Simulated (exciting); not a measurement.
# Electron–core-hole interaction in the Pb L₃ spectrum of PbO (Litharge)

Aim: the Pb L₃ absorption edge of PbO (Litharge) with the electron–hole interaction treated explicitly, and what each term of the kernel does.

Calculated with exciting sodium; X-ray absorption, core-level Bethe-Salpeter equation, exchange and statically screened direct term, Tamm-Dancoff, all-electron LAPW+lo PBE.

The database entry behind the starting cell differs from later determinations by our own check (an axis about 0.4 % long against later determinations), so it need not match the best structure at ambient conditions.

**1. Starting point**

The structure is tetragonal, space group P4/nmm (No. 129). The conventional cell has a = 3.990 Å, b = 3.990 Å, c = 5.010 Å, α = 90.00°, β = 90.00°, γ = 90.00°. Pb has 4 O at 2.33 Å nearest. Nearest to O lie 4 Pb at 2.33 Å. Farther neighbours and most contacts between anions are not listed.

As a file:

```cif
data_structure
_symmetry_space_group_name_H-M 'P4/nmm:1'
_symmetry_Int_Tables_number 129
_cell_length_a 3.9900
_cell_length_b 3.9900
_cell_length_c 5.0100
_cell_angle_alpha 90.000
_cell_angle_beta 90.000
_cell_angle_gamma 90.000
_cell_volume 79.76
loop_
_atom_site_label
_atom_site_type_symbol
_atom_site_symmetry_multiplicity
_atom_site_Wyckoff_symbol
_atom_site_fract_x
_atom_site_fract_y
_atom_site_fract_z
_atom_site_occupancy
Pb1 Pb 2 c 0.50000 0.00000 0.76000 1
O1 O 2 a 0.50000 0.50000 0.00000 1
```

Differences between curves are given as r.m.s. difference over r.m.s. height.

**2. The self-consistent potential**

The species files are the program's own, with muffin-tin radii set in the input.

input.xml reads:

```
<input>
  <title>PbO</title>
  <structure speciespath="." autormt="false" epslat="1.0e-5">
    <crystal>
      <basevect>7.5400072359 0.0000000000 0.0000000000</basevect>
      <basevect>0.0000000000 7.5400072359 0.0000000000</basevect>
      <basevect>0.0000000000 0.0000000000 9.4675278826</basevect>
    </crystal>
    <species speciesfile="Pb.xml" rmt="2.240">
      <atom coord="0.5000000000 0.0000000000 0.7600000000"/>
      <atom coord="0.0000000000 0.5000000000 0.2400000000"/>
    </species>
    <species speciesfile="O.xml" rmt="2.030">
      <atom coord="0.5000000000 0.5000000000 0.0000000000"/>
      <atom coord="0.0000000000 0.0000000000 0.0000000000"/>
    </species>
  </structure>
  <groundstate do="fromscratch" xctype="GGA_PBE" ngridk="4 4 3" rgkmax="7" gmaxvr="14" nempty="8" swidth="0.001" maxscl="100" epsengy="1e-5"/>
</input>
```

Started as:

```console
OMP_NUM_THREADS=1 mpirun -n 2 exciting
```

Numbers of over 12 decimals in the logs are rounded to 6 here.

What it wrote:

```text
EXCITING SODIUM started
********************************************************************************
* Ground-state run starting from atomic densities                              *
********************************************************************************
+ Starting initialization                                                      +
[... lattice and species ...]
 Spin treatment                             :    spin-unpolarised
 Number of Bravais lattice symmetries       :      16
[...]
valence-band maximum at    1      0.0000  0.0000  0.0000
     conduction-band minimum at    6      0.5000  0.5000  0.0000
+ Self-consistent loop stopped                                                 +
 STATE.OUT is written
********************************************************************************
* Groundstate module stopped                                                   *
********************************************************************************
 Total time spent (seconds)                 :        39.88
| EXCITING SODIUM stopped                                                      =
[key lines of the parts left out:]
Total energy                               :    -42007.83219103
Fermi energy                               :         0.19569078
```

Elapsed: 42 s, on 2 MPI ranks of Arm Neoverse V2, shared host.

The mesh shows a gap of 1.20 eV. Core levels (Dirac, from the valence top):

| atom | level | energy (eV) |
| --- | --- | --- |
| Pb | 3s1/2 | -3768.3 |
| Pb | 3p1/2 | -3486.4 |
| Pb | 3p3/2 | -2997.7 |
| Pb | 3d3/2 | -2535.3 |
| Pb | 3d5/2 | -2431.3 |
| Pb | 4s1/2 | -849.0 |
| Pb | 4p1/2 | -727.0 |
| Pb | 4p3/2 | -607.4 |
| Pb | 4d3/2 | -409.0 |
| Pb | 4d5/2 | -386.7 |
| Pb | 4f5/2 | -129.9 |
| Pb | 4f7/2 | -124.9 |
| Pb | 5s1/2 | -138.4 |
| Pb | 5p1/2 | -96.8 |
| Pb | 5p3/2 | -74.5 |

**3. A richer basis for the empty states**

Each species file gets more local orbitals, built from u and its energy derivative at 0.15 Ha and u at 0.9 Ha.

input.xml is that of step 2.

SPECIES.xml, added lines reads:

```
<lo l="L">  <!-- L = 0, 1, 2, and 3 from Cs on -->
  <wf matchingOrder="0" trialEnergy="0.1500" searchE="false"/>
  <wf matchingOrder="1" trialEnergy="0.1500" searchE="false"/>
  <wf matchingOrder="0" trialEnergy="0.9000" searchE="false"/>
</lo>
```

Started as:

```console
OMP_NUM_THREADS=1 mpirun -n 2 exciting
```

What it wrote:

```text
EXCITING SODIUM started
********************************************************************************
* Ground-state run starting from atomic densities                              *
********************************************************************************
+ Starting initialization                                                      +
[... lattice and species ...]
 Spin treatment                             :    spin-unpolarised
 Number of Bravais lattice symmetries       :      16
[...]
valence-band maximum at    1      0.0000  0.0000  0.0000
     conduction-band minimum at    6      0.5000  0.5000  0.0000
+ Self-consistent loop stopped                                                 +
 STATE.OUT is written
********************************************************************************
* Groundstate module stopped                                                   *
********************************************************************************
 Total time spent (seconds)                 :        47.58
| EXCITING SODIUM stopped                                                      =
[key lines of the parts left out:]
Total energy                               :    -42007.83469003
Fermi energy                               :         0.19596226
```

Elapsed: 50 s, on 2 MPI ranks.

Against the first ground state the total energy moves by -17 meV an atom and the gap by -0.03 eV.

**4. Screening, kernels and BSE for Pb atom 1**

The absorber has 4 O at 2.33 Å (4-fold, site symmetry 4mm).

input.xml: that of step 3 with these lines changed.

```diff
@@ -17,3 +17,19 @@
   </structure>
-  <groundstate do="fromscratch" xctype="GGA_PBE" ngridk="4 4 3" rgkmax="7" gmaxvr="14" nempty="8" swidth="0.001" maxscl="100" epsengy="1e-5"/>
+  <groundstate do="skip" xctype="GGA_PBE" ngridk="4 4 3" rgkmax="7" gmaxvr="14" nempty="8" swidth="0.001" maxscl="100" epsengy="1e-5"/>
+  <xs xstype="BSE" ngridk="4 4 3" ngridq="4 4 3" vkloff="0.097 0.273 0.493" rgkmax="7" nempty="32" gqmax="3" lmaxapwwf="5" lmaxemat="3" broad="0.10657" tevout="true">
+    <energywindow intv="473.712 475.329" points="439"/>
+    <screening screentype="full" nempty="55"/>
+    <BSE xas="true" xasspecies="1" xasatom="1" xasedge="L3" bsetype="singlet" nstlxas="1 28"/>
+    <qpointset>
+      <qpoint>0 0 0</qpoint>
+    </qpointset>
+    <plan>
+      <doonly task="xsgeneigvec"/>
+      <doonly task="writepmatxs"/>
+      <doonly task="scrgeneigvec"/>
+      <doonly task="scrwritepmat"/>
+      <doonly task="screen"/>
+      <doonly task="scrcoulint"/>
+    </plan>
+  </xs>
 </input>
```

input.xml for the exchange start (cutoff and plan only) reads:

```
  gqmax="2"
  <plan>
    <doonly task="exccoulint"/>
  </plan>
```

input.xml for the last start (plan only) reads:

```
  <plan>
    <doonly task="bse"/>
  </plan>
```

Started as:

```console
OMP_NUM_THREADS=1 mpirun -n 2 exciting
OMP_NUM_THREADS=1 mpirun -n 2 exciting
OMP_NUM_THREADS=2 exciting
```

What it wrote:

```text
| EXCITING SODIUM started for task xsgeneigvec ( 301)                          =
One-shot GS runs for BSE calculations
One-shot GS runs for k+qmt/2 grids
Info(xsgeneigvec): Generating eigenvectors for Q-point      1
Info(xsgeneigvec): Generation of eigenvectors finished
| EXCITING SODIUM started for task writepmatxs ( 320)                          =
Info(writepmatxs): Momentum matrix elements finished
| EXCITING SODIUM started for task scrgeneigvec ( 401)                         =
One-shot GS runs for BSE calculations
One-shot GS runs for k+qmt/2 grids
[...]
Info(setup_bse_block): Setting up RR part of hamiltonian
Info(setup_bse_block): Singlet spin state
Info(bse): Diagonalizing RR Hamiltonian (TDA)
Info(bse): Invoking Lapack routine ZHEEVR
      5376 eigen solutions found in the interval:
         i1=       1 i2=    5376
Info(bse): Writing excition energies and oscillator strengths to text file.
Info(makespectrum_dist): Making spectrum using formula for coupling with time reversed AR basis.
Info(makespectrum_dist): Using formalism for vanishing momentum transfer.
Info(writederived): Writing quantities derived from the macroscopic dielectric function.
Info(bselauncher): Spectrum finished for iqmt=  1
Info(bselauncher): All done for BSE type singlet
```

Elapsed: 33 min, on 2 MPI ranks.

Wall time by task: xsgeneigvec 11 s, writepmatxs 15 s, scrgeneigvec 11 s, scrwritepmat 4.2 s, screen 3.5 min, scrcoulint 6.4 min, exccoulint 21 min, bse 2.2 min.

The Pb L₃ spectrum of Pb atom 1 (energy from the Kohn–Sham onset, core level to the lowest empty state found on the meshes used, 12902.36 eV; the ground-state mesh sets it, and the shifted mesh has its lowest transition 0.51 eV above it; Im ε scaled to the maximum of the singlet run; cut below the end of the band set):

| E (eV) | isotropic | ε ⊥ c | ε ∥ c |
| --- | --- | --- | --- |
| -11.5 | 0.04 | 0.04 | 0.04 |
| -11.0 | 0.05 | 0.04 | 0.05 |
| -10.5 | 0.05 | 0.05 | 0.05 |
| -10.0 | 0.05 | 0.05 | 0.05 |
| -9.5 | 0.05 | 0.05 | 0.06 |
| -9.0 | 0.06 | 0.06 | 0.06 |
| -8.5 | 0.06 | 0.06 | 0.06 |
| -8.0 | 0.07 | 0.06 | 0.07 |
| -7.5 | 0.07 | 0.07 | 0.07 |
| -7.0 | 0.08 | 0.07 | 0.08 |
| -6.5 | 0.08 | 0.08 | 0.09 |
| -6.0 | 0.09 | 0.09 | 0.09 |
| -5.5 | 0.10 | 0.09 | 0.10 |
| -5.0 | 0.11 | 0.10 | 0.11 |
| -4.5 | 0.12 | 0.11 | 0.13 |
| -4.0 | 0.13 | 0.13 | 0.14 |
| -3.5 | 0.15 | 0.14 | 0.16 |
| -3.0 | 0.16 | 0.16 | 0.18 |
| -2.5 | 0.19 | 0.18 | 0.20 |
| -2.0 | 0.21 | 0.20 | 0.23 |
| -1.5 | 0.24 | 0.23 | 0.26 |
| -1.0 | 0.27 | 0.26 | 0.30 |
| -0.5 | 0.30 | 0.28 | 0.33 |
| 0.0 | 0.33 | 0.31 | 0.36 |
| 0.5 | 0.35 | 0.34 | 0.38 |
| 1.0 | 0.37 | 0.36 | 0.39 |
| 1.5 | 0.38 | 0.37 | 0.40 |
| 2.0 | 0.39 | 0.39 | 0.41 |
| 2.5 | 0.41 | 0.40 | 0.42 |
| 3.0 | 0.42 | 0.42 | 0.43 |
| 3.5 | 0.44 | 0.44 | 0.45 |
| 4.0 | 0.46 | 0.46 | 0.47 |
| 4.5 | 0.49 | 0.48 | 0.49 |
| 5.0 | 0.52 | 0.51 | 0.52 |
| 5.5 | 0.55 | 0.55 | 0.55 |
| 6.0 | 0.59 | 0.59 | 0.59 |
| 6.5 | 0.63 | 0.63 | 0.62 |
| 7.0 | 0.67 | 0.68 | 0.65 |
| 7.5 | 0.71 | 0.72 | 0.68 |
| 8.0 | 0.75 | 0.77 | 0.71 |
| 8.5 | 0.79 | 0.81 | 0.75 |
| 9.0 | 0.84 | 0.86 | 0.79 |
| 9.5 | 0.88 | 0.90 | 0.84 |
| 10.0 | 0.92 | 0.94 | 0.89 |
| 10.5 | 0.96 | 0.97 | 0.93 |
| 11.0 | 0.98 | 0.99 | 0.97 |
| 11.5 | 1.00 | 1.00 | 1.00 |
| 12.0 | 1.00 | 0.99 | 1.01 |
| 12.5 | 0.99 | 0.98 | 1.01 |
| 13.0 | 0.98 | 0.97 | 1.01 |
| 13.5 | 0.97 | 0.96 | 0.99 |
| 14.0 | 0.95 | 0.94 | 0.98 |
| 14.5 | 0.93 | 0.92 | 0.96 |
| 15.0 | 0.91 | 0.90 | 0.93 |
| 15.5 | 0.89 | 0.87 | 0.91 |
| 16.0 | 0.87 | 0.85 | 0.89 |
| 16.5 | 0.85 | 0.84 | 0.87 |
| 17.0 | 0.83 | 0.82 | 0.85 |
| 17.5 | 0.82 | 0.81 | 0.84 |
| 18.0 | 0.81 | 0.80 | 0.83 |
| 18.5 | 0.81 | 0.80 | 0.82 |
| 19.0 | 0.80 | 0.79 | 0.81 |

Maxima (height): 11.9 eV (1.00).

The Hamiltonian has 5376 rows. The lowest groups of eigenvalues and the brightest ones, on the scale above (the program counts from the shifted mesh's onset, 0.51 eV higher). Core spinors bring spin-forbidden partners, so dark means forbidden by spin or by symmetry, and the shifted mesh splits states that symmetry would keep together:

| energy (eV) | states within 10 meV | relative strength |
| --- | --- | --- |
| -0.104 | 8 | 1.00 |
| 0.179 | 4 | 0.59 |
| 0.231 | 4 | 0.012 |
| 0.241 | 4 | 0.070 |
| 0.466 | 4 | 0.22 |
| 0.477 | 4 | 0.22 |
| 6.795 | 4 | 0.45 |
| 10.276 | 4 | 0.48 |
| 10.299 | 4 | 0.59 |
| 10.431 | 4 | 0.36 |
| 13.956 | 8 | 0.44 |

**5. Independent particles**

input.xml: that of step 4 with these lines changed.

```diff
@@ -21,3 +21,3 @@
     <screening screentype="full" nempty="55"/>
-    <BSE xas="true" xasspecies="1" xasatom="1" xasedge="L3" bsetype="singlet" nstlxas="1 28"/>
+    <BSE xas="true" xasspecies="1" xasatom="1" xasedge="L3" bsetype="IP" nstlxas="1 28"/>
     <qpointset>
@@ -26,8 +26,3 @@
     <plan>
-      <doonly task="xsgeneigvec"/>
-      <doonly task="writepmatxs"/>
-      <doonly task="scrgeneigvec"/>
-      <doonly task="scrwritepmat"/>
-      <doonly task="screen"/>
-      <doonly task="scrcoulint"/>
+      <doonly task="bse"/>
     </plan>
```

Started as:

```console
OMP_NUM_THREADS=2 exciting
```

What it wrote:

```text
| EXCITING SODIUM started for task bse ( 445)                                  =
Info(bselauncher): Init time:    1.182411
Info(bselauncher): Setting up and diagonalizing BSE Hamiltonian.
Info(bselauncher): Using momentum transfer vectors from list :   1 to  1
Info(bselauncher): Distributing qmt-points over   1 processes.
Info(bselauncher): BSE type: IP
Info(bselauncher): Momentum transfer list index: iqmt=  1
Info(bselauncher): Momentum transfer: vqmtl=   0.000   0.000   0.000
Info(bse): Inspecting occupations...
Info(setranges_modxs): Number of non-reduced k-points:       48
[...]
highest unoccupied state:  48
  Opening gap with a scissor of:      0.000/H      0.000/eV
Info(select_transitions): Number of participating transitions:    5376
Info(bse): Selecting transitions...
Info(bse):bsegap (eV): 12902.864671
Info(bse): IP requested, nothing much to do
Info(bse): Writing excition energies and oscillator strengths to text file.
Info(makespectrum_dist): Making spectrum using formula for coupling with time reversed AR basis.
Info(makespectrum_dist): Using formalism for vanishing momentum transfer.
Info(writederived): Writing quantities derived from the macroscopic dielectric function.
Info(bselauncher): Spectrum finished for iqmt=  1
Info(bselauncher): All done for BSE type IP
```

The job ended after 3 s (2 threads).

Maxima (height): 15.6 eV (0.98). Against the singlet run the r.m.s. difference is 21 %. Moving the earlier curve by +3.0 eV leaves 4 %. The highest maximum lies at 15.6 eV (0.98), against 11.9 eV (1.00).

**6. Exchange alone**

input.xml: that of step 5 with these lines changed.

```diff
@@ -21,3 +21,3 @@
     <screening screentype="full" nempty="55"/>
-    <BSE xas="true" xasspecies="1" xasatom="1" xasedge="L3" bsetype="IP" nstlxas="1 28"/>
+    <BSE xas="true" xasspecies="1" xasatom="1" xasedge="L3" bsetype="RPA" nstlxas="1 28"/>
     <qpointset>
```

Started as:

```console
OMP_NUM_THREADS=2 exciting
```

What it wrote:

```text
| EXCITING SODIUM started for task bse ( 445)                                  =
Info(bselauncher): Init time:    1.189158
Info(bselauncher): Setting up and diagonalizing BSE Hamiltonian.
Info(bselauncher): Using momentum transfer vectors from list :   1 to  1
Info(bselauncher): Distributing qmt-points over   1 processes.
Info(bselauncher): BSE type: RPA
Info(bselauncher): Momentum transfer list index: iqmt=  1
Info(bselauncher): Momentum transfer: vqmtl=   0.000   0.000   0.000
Info(bse): Inspecting occupations...
Info(setranges_modxs): Number of non-reduced k-points:       48
[...]
Info(setup_bse_block): Setting up RR part of hamiltonian
Info(setup_bse_block): Using RPA approximation
Info(bse): Diagonalizing RR Hamiltonian (TDA)
Info(bse): Invoking Lapack routine ZHEEVR
      5376 eigen solutions found in the interval:
         i1=       1 i2=    5376
Info(bse): Writing excition energies and oscillator strengths to text file.
Info(makespectrum_dist): Making spectrum using formula for coupling with time reversed AR basis.
Info(makespectrum_dist): Using formalism for vanishing momentum transfer.
Info(writederived): Writing quantities derived from the macroscopic dielectric function.
Info(bselauncher): Spectrum finished for iqmt=  1
Info(bselauncher): All done for BSE type RPA
```

Wall time 2.1 min (2 threads).

Maxima (height): 15.6 eV (0.98). The spectrum is that of the independent-particle run within 1 %.

**7. Direct term alone**

input.xml: that of step 6 with these lines changed.

```diff
@@ -21,3 +21,3 @@
     <screening screentype="full" nempty="55"/>
-    <BSE xas="true" xasspecies="1" xasatom="1" xasedge="L3" bsetype="RPA" nstlxas="1 28"/>
+    <BSE xas="true" xasspecies="1" xasatom="1" xasedge="L3" bsetype="triplet" nstlxas="1 28"/>
     <qpointset>
```

Started as:

```console
OMP_NUM_THREADS=2 exciting
```

What it wrote:

```text
| EXCITING SODIUM started for task bse ( 445)                                  =
Info(bselauncher): Init time:    1.178107
Info(bselauncher): Setting up and diagonalizing BSE Hamiltonian.
Info(bselauncher): Using momentum transfer vectors from list :   1 to  1
Info(bselauncher): Distributing qmt-points over   1 processes.
Info(bselauncher): BSE type: triplet
Info(bselauncher): Momentum transfer list index: iqmt=  1
Info(bselauncher): Momentum transfer: vqmtl=   0.000   0.000   0.000
Info(bse): Inspecting occupations...
[...]
Info(setup_bse_block): Setting up RR part of hamiltonian
Info(setup_bse_block): Triplet spin state
Info(bse): Diagonalizing RR Hamiltonian (TDA)
Info(bse): Invoking Lapack routine ZHEEVR
      5376 eigen solutions found in the interval:
         i1=       1 i2=    5376
Info(bse): Writing excition energies and oscillator strengths to text file.
Info(makespectrum_dist): Making spectrum using formula for coupling with time reversed AR basis.
Info(makespectrum_dist): Using formalism for vanishing momentum transfer.
Info(writederived): Writing quantities derived from the macroscopic dielectric function.
Info(bselauncher): Spectrum finished for iqmt=  1
Info(bselauncher): All done for BSE type triplet
```

The job ended after 2 min (2 threads).

Maxima (height): 11.9 eV (1.00). The spectrum is that of the singlet run within 1 %.

**8. Ground state with other settings**

In this try the input is made faulty on purpose, to show what that does.

input.xml reads:

```
<input>
  <title>PbO</title>
  <structure speciespath="." autormt="false" epslat="1.0e-5">
    <crystal>
      <basevect>7.5400072359 0.0000000000 0.0000000000</basevect>
      <basevect>0.0000000000 7.5400072359 0.0000000000</basevect>
      <basevect>0.0000000000 0.0000000000 9.4675278826</basevect>
    </crystal>
    <species speciesfile="Pb.xml" rmt="2.240">
      <atom coord="0.5000000000 0.0000000000 0.7600000000"/>
      <atom coord="0.0000000000 0.5000000000 0.2400000000"/>
    </species>
    <species speciesfile="O.xml" rmt="2.030">
      <atom coord="0.5000000000 0.5000000000 0.0000000000"/>
      <atom coord="0.0000000000 0.0000000000 0.0000000000"/>
    </species>
  </structure>
  <groundstate do="fromscratch" xctype="GGA_PBE" ngridk="4 4 3" rgkmax="3.5" gmaxvr="14" nempty="8" swidth="0.001" maxscl="100" epsengy="1e-5"/>
</input>
```

SPECIES.xml, added lines is that of step 3.

Started as:

```console
OMP_NUM_THREADS=1 mpirun -n 2 exciting
```

What it wrote:

```text
EXCITING SODIUM started
********************************************************************************
* Ground-state run starting from atomic densities                              *
********************************************************************************
+ Starting initialization                                                      +
[... lattice and species ...]
 Spin treatment                             :    spin-unpolarised
 Number of Bravais lattice symmetries       :      16
[...]
valence-band maximum at    1      0.0000  0.0000  0.0000
     conduction-band minimum at    6      0.5000  0.5000  0.0000
+ Self-consistent loop stopped                                                 +
 STATE.OUT is written
********************************************************************************
* Groundstate module stopped                                                   *
********************************************************************************
 Total time spent (seconds)                 :        29.01
| EXCITING SODIUM stopped                                                      =
[key lines of the parts left out:]
Total energy                               :    -42005.59633383
Fermi energy                               :         0.17389449
```

It took 30 s on 2 MPI ranks.

Against the second ground state the total energy moves by 15227 meV an atom and the gap by -0.38 eV.

[end of part 1 of 2]

[Banner, clock and machine lines of the logs are left out without a mark of their own.]

[Logs are printed without paths, hosts, clocks, repeated set-up lines and the standing remarks that a program may print on its own settings, such as how far it seeks lower states.]

[Hosts, paths, dates, database ids (printed as entryN), source tags and the programs' standing remarks are cut or masked in the printed files.]
